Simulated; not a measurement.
# 60-degree dislocation dipole in a C-Si solid solution (shuffle set) (144 atoms): cost and accuracy of settings, part 2 of 2

One fixed geometry of 60-degree dislocation dipole in a C-Si solid solution (shuffle set) (144 atoms) is solved on a ladder of settings. A setting counts as converged where the r.m.s. difference of forces stays under 1 % of the r.m.s. force.

Kohn-Sham DFT, PBE, PAW (set soft_2), plane waves.

The cell: 112 C and 32 Si. The cell is under 6 Å thick along one periodic direction. The host structure and its lattice constant were typed by rule, without a check against the phase diagram.

So far. Step 3 (Functional LDA): Forces differ from the reference by 63 meV/Å r.m.s., 6.3 % of their size; the pressure by -10 GPa. Step 4 (Cutoff 200 eV): Forces differ from the reference by 411 meV/Å r.m.s., 41 % of their size, far over a tolerance of 1 %; the energy by +1141 meV/atom and the pressure by +21 GPa. The setting is coarser than the default on purpose.

**5. Support functions low**

The cell is solved in localised support functions. The level low gives here a grid of 144×72×18 points and a radius of 3.21 Å.

This step: Kohn-Sham DFT, PBE, PAW (set soft_2), localised support functions (low).

input.yaml reads:

```yaml
crystal:
  lattice:
    - [29.26601, 0.0, 0.0]
    - [1.2194, 13.81408, 0.0]
    - [0.0, -0.14352, 2.81246]
  atoms:
    [... the 144 atom lines of step 2 ...]
kpoints:
  mp_grid: { grid: [1, 1, 5] }
hamiltonian:
  xc: pbe
scf:
  occupations: { method: gaussian, width: 0.05 }
  eigensolver: { kind: { support_functions: { accuracy: low } } }
  max_iter: 150
output:
  forces: true
  stress: true
  eigenvalues: true
```

On the command line:

```
$ dft run input.yaml --threads 4 --pin off --max-ram 8192MiB --backend cpu --events-out ev --progress --plain --runs-dir out
```

Numbers of over 12 decimals in the logs are rounded to 6 here.

What it wrote:

```text
Warning: scf.eigensolver.kind.support_functions: disabling space-group detection — the functions' gradient is summed over unrotated k-points, so no spatial operation reduces the k-mesh or symmetrises the density; time reversal is kept, so that k and −k are solved as one point where they differ and the mesh holds both, and exact exchange and, on two spinor components, a DFT+U term hold to it where the run has them: [...]
settings of this run that can trade accuracy for cost: scf.eigensolver.kind.support_functions; scf.eigensolver.kind.support_functions.accuracy: low [...]
[...]
Crystal: 144 atoms, lattice volume = 1137.030 Å³
Basis set: ecut = 420 eV, 22287 PW (Γ), exchange–correlation on 400×192×48 points (8 copies of the dense FFT grid, shifted against one another)
Bands: 346, of which v1, the nominal top of the filled ones, is band 288 counted from 1 (287 counted from 0)
Symmetry: 1 space group operations
k-points: 3 of 5 (time reversal used)
[...]
Eigensolver: Support functions (low, 144×72×18 points, laid for a spacing of at most 0.228497 Å, radius 3.209509 Å, 2 species' potentials softened for the grid, 2 wholly corrected for its errors in the mean over positions, 2 with the egg-box correction, energy correction by stochastic trace)
[...]
SCF iter   1: F=—  HF=-48349.253238 eV  |F-HF|=—  |Δ(HF+E_count)|=         —  Δρ=1.22e-1  dr2=1.87e2  ethr=1.00e-1
[...]
SCF iter  15: F=—  HF=-48344.818911 eV  |F-HF|=—  |Δ(HF+E_count)|=   1.40e-3  Δρ=3.78e-5  dr2=8.14e-5  ethr=2.24e-8  κ⁻¹=2.0e-4(r=7)
SCF iter  16: F=-48344.820117 eV  HF=-48344.820140 eV  |F-HF|=2.24e-5  |Δ(HF+E_count)|=   1.23e-3  Δρ=2.11e-5  dr2=2.47e-5  ethr=1.41e-8
SCF 1 converged in 16 iterations: F = -48344.850461 eV  dr2 = 2.47e-5
[...]
SCF converged after 16 iterations
Stability not checked: this state was not tested for a lower state beside it, because the mixer in use, unlike msr1, does not test its closes by its own steps (another_mixer; see scf.mixing.algorithm and scf.lower_state_search)
Free energy (F): -48344.850461 eV
[...]
Internal energy: -48344.798108 eV  (E = F + TS)
E sigma→0 (E₀):  -48344.824284 eV
Entropy (-TS):   -0.052353 eV (-0.364 meV/atom)
Fermi energy:    12.407657 eV
[...]
Σ components = -48344.850461   (vs F -48344.850461, Δ=0.00e0)
--- Forces (eV/Å), atoms counted from 1 ---
  atom   1  C     -0.52514430    -2.98858564    -0.25682015
  atom   2  C      0.21014251     1.23775717     0.14402462
  atom   3  C      1.52223144    -0.31131900    -0.09486152
  atom   4  C     -1.81944644     0.37376866     0.03755759
[...]
atom 144  Si    -2.11831719    -0.02833402     0.27467428
  max |Σ_I F_I| component: 2.91e-3 eV/Å
--- Stress (GPa, compression-positive) ---
        5.729773      -5.484064      -0.535877
       -5.484066       4.946024       2.449367
       -0.535877       2.449368     -17.589589
  P = ⅓ Tr σ = -2.3046 GPa (-23.046 kbar)
--- Band table (eV) ---
[...]
```

Elapsed: 9.5 min, on 4 threads of Arm Neoverse N1, shared host; peak memory 3.1 GiB.

The program notes that the band table was not solved further than the SCF left it and it switched symmetry off.

Keys that differ from the reference: support_functions.accuracy = "low" and scf.max_iter = 150.

Forces differ from the reference by 1.1 meV/Å r.m.s., 0.11 % of their size, well within a tolerance of 1 %; the energy by -2.8 meV/atom. The two runs also began from different starting densities, which bears on cycles and time.

**6. Cutoff 300 eV**

The basis is cut, and this run measures the price in accuracy. It goes from 420 to 300 eV.

This step: Kohn-Sham DFT, PBE, PAW (set soft_2), plane waves.

input.yaml, the sections that differ from step 5:

```yaml
scf:
  occupations: { method: gaussian, width: 0.05 }
output:
  forces: true
  stress: true
  populations: true
  dos:
    method: { smearing: { sigma: 0.08 } }
    de: 0.1
    projected: { site_lists: { C: [C], Si: [Si] } }
  eigenvalues: true
basis:
  ecutwfc: "300 eV"
# crystal, kpoints, hamiltonian: as in step 5
```

What it wrote:

```text
[...]
Crystal: 144 atoms, lattice volume = 1137.030 Å³
Basis set: ecut = 300 eV, 13241 PW (Γ), exchange–correlation on 360×160×32 points (8 copies of the dense FFT grid, shifted against one another)
Bands: 432, of which v1, the nominal top of the filled ones, is band 288 counted from 1 (287 counted from 0)
Symmetry: 1 space group operations
[...]
k-points: 3 of 5 (time reversal used)
[...]
SCF iter   1: F=—  HF=-48331.471068 eV  |F-HF|=—  |Δ(HF+E_count)|=         —  Δρ=1.57e-2  dr2=1.31e1  ethr=1.77e-3  ⟨swp⟩=6.0  Hψ=5370  notcnv=0  defer=343
[...]
SCF iter  20: F=-48330.514906 eV  HF=-48330.514906 eV  |F-HF|=4.70e-8  |Δ(HF+E_count)|=   2.68e-8  Δρ=6.02e-7  dr2=4.89e-8  ethr=1.74e-11  ⟨swp⟩=12.7  Hψ=7291  notcnv=0
SCF 1 converged in 20 iterations: F = -48330.514906 eV  dr2 = 4.89e-8
[...]
SCF converged after 20 iterations
Free energy (F): -48330.514906 eV
[...]
Internal energy: -48330.462741 eV  (E = F + TS)
E sigma→0 (E₀):  -48330.488823 eV
Entropy (-TS):   -0.052165 eV (-0.362 meV/atom)
Fermi energy:    12.428654 eV
[...]
--- Forces (eV/Å), atoms counted from 1 ---
  atom   1  C     -0.53287017    -2.96203199    -0.25680697
  atom   2  C      0.22698776     1.24416953     0.14359552
  atom   3  C      1.53490050    -0.27285758    -0.08985536
  atom   4  C     -1.83825038     0.32190565     0.02940478
  atom   5  C      2.47171788     0.29580917     0.48638028
  atom   6  Si    -1.52216938    -0.10314525    -0.17373469
  atom   7  Si     1.48030718     1.20162947    -0.13686918
  atom   8  C      2.02769675    -0.51789883    -0.12491659
  atom   9  Si    -0.67421163    -3.34988783     0.13278257
  atom  10  C      0.54332647    -2.37633619    -0.26265496
  atom  11  C     -0.88160982     0.38002676     0.38303095
  atom  12  C     -1.90630847     0.45387555    -0.12407866
  atom  13  C      1.30689069     0.32357419     0.14113063
  atom  14  Si    -0.79840220    -1.94628753    -0.17071889
[...]
atom 143  C     -0.66725148     2.59064492    -0.11547598
  atom 144  Si    -2.12011719    -0.05209609     0.26714563
  max |Σ_I F_I| component: 9.03e-5 eV/Å
--- Stress (GPa, compression-positive) ---
        5.292054      -5.397118      -0.562544
       -5.397119       4.615067       2.539791
       -0.562545       2.539791     -18.744476
  P = ⅓ Tr σ = -2.9458 GPa (-29.458 kbar)
--- Band table (eV) ---
[...]
--- Löwdin populations: 144 sites ---
  site symbol       q [e]
     0      C      4.6353
     1      C      4.4080
     2      C      4.4335
[...]
143     Si      3.2153
  spilling = 0.007075 (of n_electrons = 576.000000)
```

Run time: 3.9 min. Hardware: 4 threads; peak memory 3.9 GiB; 15 min of CPU time.

Forces differ from the reference by 44 meV/Å r.m.s., 4.4 % of their size, over a tolerance of 1 %; the energy by +97 meV/atom and the pressure by -0.66 GPa. The setting is coarser than the default on purpose.

**7. A changed input**

A doubtful change is made on purpose, to see how the program answers.

This step: Kohn-Sham DFT, PBE, PAW (set soft_2), localised support functions (medium).

input.yaml, the sections that differ from step 6:

```yaml
scf:
  occupations: { method: gaussian, width: 0.05 }
  eigensolver: { kind: { support_functions: { accuracy: medium, spacing: 0.6 } } }
  max_iter: 100
output:
  forces: true
# crystal, kpoints, hamiltonian: as in step 6
# basis: removed
```

What it wrote:

```text
[...]
Crystal: 144 atoms, lattice volume = 1137.030 Å³
Basis set: ecut = 420 eV, 22287 PW (Γ), exchange–correlation on 400×192×40 points (8 copies of the dense FFT grid, shifted against one another)
Bands: 346, of which v1, the nominal top of the filled ones, is band 288 counted from 1 (287 counted from 0)
Symmetry: 1 space group operations
k-points: 3 of 5 (time reversal used)
[...]
Eigensolver: Support functions (medium, 54×24×6 points, laid for a spacing of at most 0.600000 Å, radius 3.209509 Å, 2 species' potentials softened for the grid, 1 wholly corrected for its errors in the mean over positions, 2 with the egg-box correction, energy correction by stochastic trace)
[...]
SCF iter   1: F=—  HF=-47800.388380 eV  |F-HF|=—  |Δ(HF+E_count)|=         —  Δρ=1.27e-1  dr2=1.68e2  ethr=1.00e-1
[...]
SCF iter  15: F=-48042.336433 eV  HF=-48042.336434 eV  |F-HF|=1.27e-6  |Δ(HF+E_count)|=   6.90e-3  Δρ=5.88e-6  dr2=1.58e-6  ethr=1.55e-9
SCF 1 converged in 15 iterations: F = -48042.491437 eV  dr2 = 1.58e-6
[...]
SCF converged after 15 iterations
[...]
Free energy (F): -48042.491437 eV
[...]
Internal energy: -48042.455014 eV  (E = F + TS)
E sigma→0 (E₀):  -48042.473225 eV
Entropy (-TS):   -0.036423 eV (-0.253 meV/atom)
Fermi energy:    12.940886 eV
[...]
--- Forces (eV/Å), atoms counted from 1 ---
  atom   1  C     -4.12444397    -1.91602413    -3.13300602
  atom   2  C      6.62251361    -0.06150054    -4.65374574
  atom   3  C     -3.26152825     4.45651684    -2.57451816
  atom   4  C     -7.24141590    -0.89257984    -4.76769347
  atom   5  C     -3.79323375     1.14211011    -3.96425344
  atom   6  Si     0.01167756    -0.20714285    -0.29972305
  atom   7  Si     0.54034070     2.66356445    -0.00731377
  atom   8  C     -3.17541692    -8.19038261    -0.94962653
  atom   9  Si    -0.77641431    -0.98410810     0.40253508
  atom  10  C      1.37771306   -16.49607945    -2.10131900
  atom  11  C     -0.98635240    -0.13468222    -0.57768006
  atom  12  C     -5.72186278     1.92422542    -2.68947483
  atom  13  C      1.61188461    11.62998038    -0.81672869
  atom  14  Si    -0.39279855    -3.43044365    -0.32021177
[...]
atom 143  C     -9.68396491     6.26299817    -1.51349255
  atom 144  Si    -1.83712608    -0.86913949     0.11449570
  max |Σ_I F_I| component: 6.12e1 eV/Å
--- Band table (eV) ---
[...]
guard bands above this table: 50 of the run's 346 bands (output.publish_guard_bands: true publishes all)
[...]
```

It took 4.5 min on 4 threads; peak memory 2.8 GiB; 18 min of CPU time.

The program notes that the forces don't sum to zero within tolerance and the grid leaves an egg-box force.

The run converged on the changed input; its numbers don't describe the system as set up.

The fault in the input: a grid far too coarse (support_functions.accuracy = "medium" and support_functions.spacing = 0.6). The fix is to leave the spacing at the level's default.

How far it lies from the reference, the plane-wave single point:

* r.m.s. difference of force components: 3769 meV/Å
* longest difference of force vectors: 14170 meV/Å
* force difference over r.m.s. force: 376 %
* energy difference: 2097 meV/atom

**8. The ladder side by side**

Differences are against the plane-wave reference (Kohn-Sham DFT, PBE, PAW (set soft_2), plane waves), whose r.m.s. force component is 1.00 eV/Å. Energies are set beside the reference only for runs with its functional, potentials and electron count. The program adds a Pulay correction for the finite basis to its stress, so pressure follows the cutoff otherwise than in a code without one. Times are for 4 threads of Arm Neoverse N1, shared host. The reference's time includes the DOS, ELF and grids, which some other runs skip.

```tsv
run	Δ force, r.m.s. (meV/Å)	share of r.m.s. force (%)	Δ energy (meV/atom)	Δ pressure (GPa)	cycles	time	host memory (GiB)
reference	-	-	-	-	20	8.8 min	5.5
functional LDA	63.1	6.29	-	-10.4	20	8.2 min	5.4
cutoff 200 eV	411	41.0	1141	21.3	20	2.9 min	2.5
support functions low	1.11	0.111	-2.82	-0.0143	16	9.5 min	3.1
cutoff 300 eV	44.1	4.40	96.7	-0.655	20	3.9 min	3.9
```

**9. What the reference run shows**

The comparisons rest on this run, so its electronic structure is set out here.

Length of the force by element:

```tsv
element	coordination	atoms	mean length of the force (eV/Å)	spread	least	most
C	all	112	1.38	0.833	0.0966	4.17
Si	all	32	1.92	0.870	0.570	4.48
```

Löwdin charges by element (they lack the spilled electrons, 0.028 e an atom on average):

```tsv
element	coordination	atoms	mean charge (e)	spread	least	most
C	all	112	-0.2	0.254	-1.02	0.0619
Si	all	32	0.828	0.232	0.213	1.12
```

States in the cell by windows of 1 eV, zero at the Fermi level; the larger projections on atomic orbitals stand beside the total:

```tsv
from (eV)	to (eV)	total	C p	Si p	C s	Si s
-18	-17	19.0	5.3	1.6	11.1	0.8
-17	-16	21.1	5.9	2.0	12.1	1.1
-16	-15	23.8	7.2	2.0	13.3	1.3
-15	-14	21.2	7.1	1.9	10.2	2.0
-14	-13	21.3	8.0	2.0	9.1	2.1
-13	-12	23.8	12.3	2.1	7.6	1.6
-12	-11	29.8	16.3	3.0	8.2	2.3
-11	-10	27.0	15.3	2.8	6.3	2.4
-10	-9	30.2	20.0	2.6	4.6	2.8
-9	-8	40.7	30.3	3.8	3.9	2.5
-8	-7	47.6	36.7	4.6	3.6	2.5
-7	-6	53.0	42.4	5.2	3.1	2.1
-6	-5	48.6	38.2	6.0	2.3	1.8
-5	-4	45.2	34.8	6.7	1.9	1.5
-4	-3	40.6	29.7	7.8	1.6	1.2
-3	-2	28.7	19.9	6.7	1.0	0.7
-2	-1	17.1	11.3	4.5	0.6	0.4
-1	0	13.5	7.8	3.7	0.9	0.6
0	1	13.4	5.3	3.6	2.5	0.8
1	2	23.5	8.1	5.8	5.7	1.3
2	3	33.5	12.6	7.8	7.6	1.7
3	4	42.5	17.0	8.8	8.2	2.7
4	5	52.9	23.7	9.3	8.3	3.2
```

The curve was stored every 0.100 eV, coarse against its broadening of 0.08 eV, so these counts are rough.

Between -21 and -18 eV lie 25 more states.

The levels nearest the highest filled one (over half full), pooled over k-points and spins:

```tsv
level less the highest filled one (eV)	occupation
-0.0746	1.97
-0.0249	1.55
-0.0195	1.45
-0.018	1.43
-0.0026	1.1
0	1.04
0.0128	0.757
0.0396	0.286
0.083	0.022
0.102	0.005
0.167	0
0.215	0
```

ELF in the ab plane at fractional z = 0.142, with atoms of C and Si within 0.2 Å of it. It is the smooth field of the valence electrons, not physical close to the nuclei.

Values, 13 rows by 16 columns, each cell a mean:
```
0.46 0.45 0.70 0.72 0.22 0.63 0.57 0.47 0.24 0.43 0.46 0.54 0.55 0.50 0.38 0.63
0.47 0.38 0.32 0.39 0.30 0.35 0.49 0.29 0.33 0.43 0.39 0.54 0.35 0.49 0.63 0.47
0.64 0.32 0.47 0.65 0.78 0.52 0.61 0.75 0.49 0.77 0.58 0.61 0.61 0.20 0.45 0.35
0.51 0.23 0.64 0.48 0.34 0.24 0.25 0.63 0.28 0.31 0.41 0.23 0.55 0.63 0.21 0.10
0.17 0.22 0.55 0.59 0.15 0.46 0.59 0.71 0.74 0.30 0.48 0.68 0.61 0.43 0.14 0.22
0.12 0.50 0.67 0.46 0.15 0.35 0.68 0.26 0.22 0.19 0.35 0.68 0.23 0.28 0.56 0.38
0.25 0.58 0.57 0.08 0.35 0.57 0.52 0.38 0.15 0.53 0.71 0.56 0.29 0.15 0.61 0.59
0.48 0.68 0.45 0.12 0.43 0.61 0.34 0.15 0.15 0.60 0.62 0.11 0.20 0.46 0.49 0.54
0.61 0.52 0.07 0.26 0.58 0.50 0.18 0.28 0.32 0.81 0.46 0.15 0.51 0.70 0.44 0.66
0.65 0.64 0.18 0.47 0.63 0.41 0.13 0.26 0.67 0.35 0.14 0.26 0.54 0.77 0.27 0.24
0.23 0.16 0.18 0.61 0.57 0.08 0.40 0.60 0.54 0.34 0.33 0.48 0.75 0.25 0.27 0.14
0.26 0.30 0.57 0.68 0.52 0.11 0.44 0.61 0.39 0.21 0.20 0.73 0.62 0.50 0.14 0.12
0.16 0.15 0.60 0.45 0.13 0.46 0.58 0.62 0.23 0.58 0.52 0.65 0.40 0.48 0.28 0.48
```
Columns run along a (16.0 Å, from fractional 0.25 to 0.79 of the cell), rows up along b (13.9 Å). Atoms in or near the plane, at fractional coordinates: C at (0.63, 0.18), Si at (0.70, 0.19), C at (0.68, 0.33), Si at (0.74, 0.37), C at (0.53, 0.18), Si at (0.53, 0.32), C at (0.59, 0.36), C at (0.58, 0.47), Si at (0.77, 0.85), C at (0.76, 0.98), C at (0.38, 0.27), C at (0.42, 0.32), C at (0.42, 0.44), C at (0.47, 0.49) and more.

Valence density in the ab plane at fractional z = 0.142, with atoms of C and Si within 0.2 Å of it. It is the smooth field of the valence electrons, not physical close to the nuclei.

Ten even steps from '0' (0.1 e/Å³) to '9' (1.9 e/Å³), each cell a mean:
```
64344210012211222111101379877863100011002589
32101000001111110011111246421221000001001233
11100000000012211011111222210000000002332100
11211001111112344210001100010000111113685200
12443111233322366420000111111001110135997300
11343210123321122332100000000000110123443100
00133200001111001356410000000001243210000000
11356421000124432245420000124333687300000122
55456531100125763111100000148865787310002678
87421111000013542000000000037842233100001588
66310000000014652000012232237841000011112476
68620000244446874100012588668862000137876798
78731001378742332000001477433331000037975566
22110000148730000000001233100000000014642111
00000001248951000233221011100000222221111000
10001101368862001588642012210002688631001000
20001100223221001378521111110001588521111000
00001232100000000134310000000001244210000000
00001476300013443221110000000001111100000000
12444688510016896420011000111123310010000111
14886554310003664321111000110013321110001110
02564100000000122221100000011111100000000110
12454100011000111011100011125531000000000134
44687310112211222111100257679962000011111379
```
Columns run along a (16.0 Å, from fractional 0.45 to 1.00 of the cell), rows up along b (13.9 Å). Atoms in or near the plane, at fractional coordinates: C at (0.81, 0.00), Si at (0.81, 0.13), Si at (0.88, 0.19), C at (0.87, 0.33), Si at (0.93, 0.36), C at (0.93, 0.49), C at (0.63, 0.18), Si at (0.70, 0.19), C at (0.68, 0.33), Si at (0.74, 0.37), C at (0.81, 0.52), C at (0.81, 0.63), C at (0.87, 0.65), Si at (0.88, 0.78) and more.

Mean Löwdin charges: C -0.20, Si +0.83 e (they miss 0.71 % of the electrons, so they add up to more than the cell's charge). Within 0.4 eV of the Fermi level the largest share is C p (52 % of the projected weight).

**10. Local order**

These statistics describe the geometry on which the runs were made.

Density 3.28 g/cm³, 7.896 Å³ an atom.

Pair distribution functions g(r), in bins of 0.1 Å:

```tsv
r (Å)	total	C-C	C-Si	Si-Si
1.35	0.00	0.00	0.00	0.00
1.45	0.49	0.81	0.00	0.00
1.55	1.65	2.73	0.00	0.00
1.65	3.15	5.21	0.00	0.00
1.75	0.54	0.52	0.64	0.00
1.85	1.70	0.17	4.64	0.00
1.95	0.60	0.00	1.74	0.00
2.05	0.10	0.00	0.18	0.82
2.15	0.23	0.03	0.22	2.65
2.25	0.07	0.06	0.05	0.34
2.35	0.13	0.13	0.00	0.95
2.45	0.52	0.83	0.00	0.29
2.55	1.33	1.59	1.07	0.00
2.65	1.80	2.30	1.15	0.26
2.75	1.19	1.15	1.44	0.00
2.85	2.79	3.11	1.62	7.09
2.95	1.45	1.08	1.31	6.93
3.05	1.10	1.19	0.98	0.77
3.15	1.42	1.79	0.86	0.71
3.25	1.59	1.79	1.29	1.16
3.35	1.32	1.24	1.53	0.79
3.45	0.77	0.51	1.25	0.60
3.55	0.58	0.45	0.82	0.56
3.65	0.49	0.41	0.49	1.33
3.75	0.53	0.59	0.48	0.12
3.85	0.61	0.65	0.44	1.19
3.95	0.82	0.96	0.65	0.34
4.05	0.76	0.84	0.62	0.75
4.15	0.75	0.74	0.76	0.92
4.25	0.80	0.88	0.66	0.79
4.35	1.14	1.14	1.20	0.84
4.45	0.81	0.84	0.70	1.07
4.55	1.02	0.96	1.07	1.37
4.65	0.98	1.03	0.96	0.57
4.75	1.39	1.52	1.25	0.78
4.85	1.36	1.41	1.29	1.20
4.95	1.36	1.25	1.39	2.52
5.05	1.21	1.14	1.36	1.17
5.15	1.07	1.13	0.93	1.27
5.25	1.00	1.06	0.87	1.21
5.35	0.93	0.90	1.02	0.56
5.45	0.90	0.93	0.86	0.77
5.55	0.80	0.81	0.80	0.80
5.65	1.34	1.47	0.96	2.29
```

The surroundings of C117, whose charge lies farthest from its element's mean, nearest first, numbered as they follow in the input and with coordinates relative to it.

```tsv
atom	x	y	z	distance (Å)	Löwdin charge (e)	Fx	Fy	Fz (eV/Å)
C117	0.00	0.00	0.00	0.00	-1.02	-0.09	-0.22	0.21
Si118	0.10	1.80	-0.02	1.80	1.11	-0.33	0.59	0.10
Si144	0.81	-0.76	-1.43	1.81	0.78	-2.12	-0.03	0.27
Si32	-1.75	-0.49	-0.02	1.82	0.99	0.02	2.09	0.59
Si144	0.81	-0.90	1.38	1.84	0.78	-2.12	-0.03	0.27
C117	0.00	0.14	-2.81	2.82	-1.02	-0.09	-0.22	0.21
C117	0.00	-0.14	2.81	2.82	-1.02	-0.09	-0.22	0.21
C1	-2.51	0.43	1.42	2.92	-0.63	-0.52	-2.99	-0.26
C1	-2.51	0.57	-1.39	2.93	-0.63	-0.52	-2.99	-0.26
C143	0.42	-2.61	-1.33	2.96	-0.21	-0.69	2.62	-0.11
C31	-1.73	-2.40	0.09	2.97	-0.46	-1.33	0.93	0.35
C119	1.78	2.43	-0.07	3.01	-0.99	0.96	0.52	0.14
C3	-0.83	2.57	1.42	3.05	-0.43	1.52	-0.31	-0.10
```

**11. Results**

```json
{
 "free energy per atom": "-335.7253 eV/atom",
 "density": "3.277 g/cm³",
 "pressure": "-2.29 GPa",
 "r.m.s. force component": "1.002 eV/Å",
 "wall time of the 6 DFT runs": "38 min"
}
```

In words: No finished run tests a higher cutoff or a denser k-mesh on its own, so convergence there is open, and in a cell without a clear gap sampling can be the largest error. Of the numerical variants, support functions low (0.11 %) stays within 1 % of the reference; cutoff 300 eV (4.4 %) and cutoff 200 eV (41 %) lie over 1 %. The change to functional LDA moves the forces by 63 meV/Å r.m.s. (6.3 %). Differences between support functions and plane waves include what basis error the plane-wave run still has.

7 levels are partly filled, by over 2 % (on the run's k-points): at this level the cell shows no clear gap. Levels of broken or missing bonds inside a gap of the host would look the same.

**Limits.** The geometry was minimised with a classical potential and isn't relaxed at this level: its force components are 1.0 eV/Å r.m.s. The stress is far from hydrostatic: its diagonal is 5.7, 5.0, -17.6 GPa, compression counted positive. The pressure of -2.3 GPa belongs to a cell and atoms that aren't relaxed at this level.

[Logs are printed without paths, hosts, clocks, repeated set-up lines and the standing remarks that a program may print on its own settings, such as how far it seeks lower states.]

[Hosts, paths, dates, database ids (printed as entryN), source tags and the programs' standing remarks are cut or masked in the printed files.]
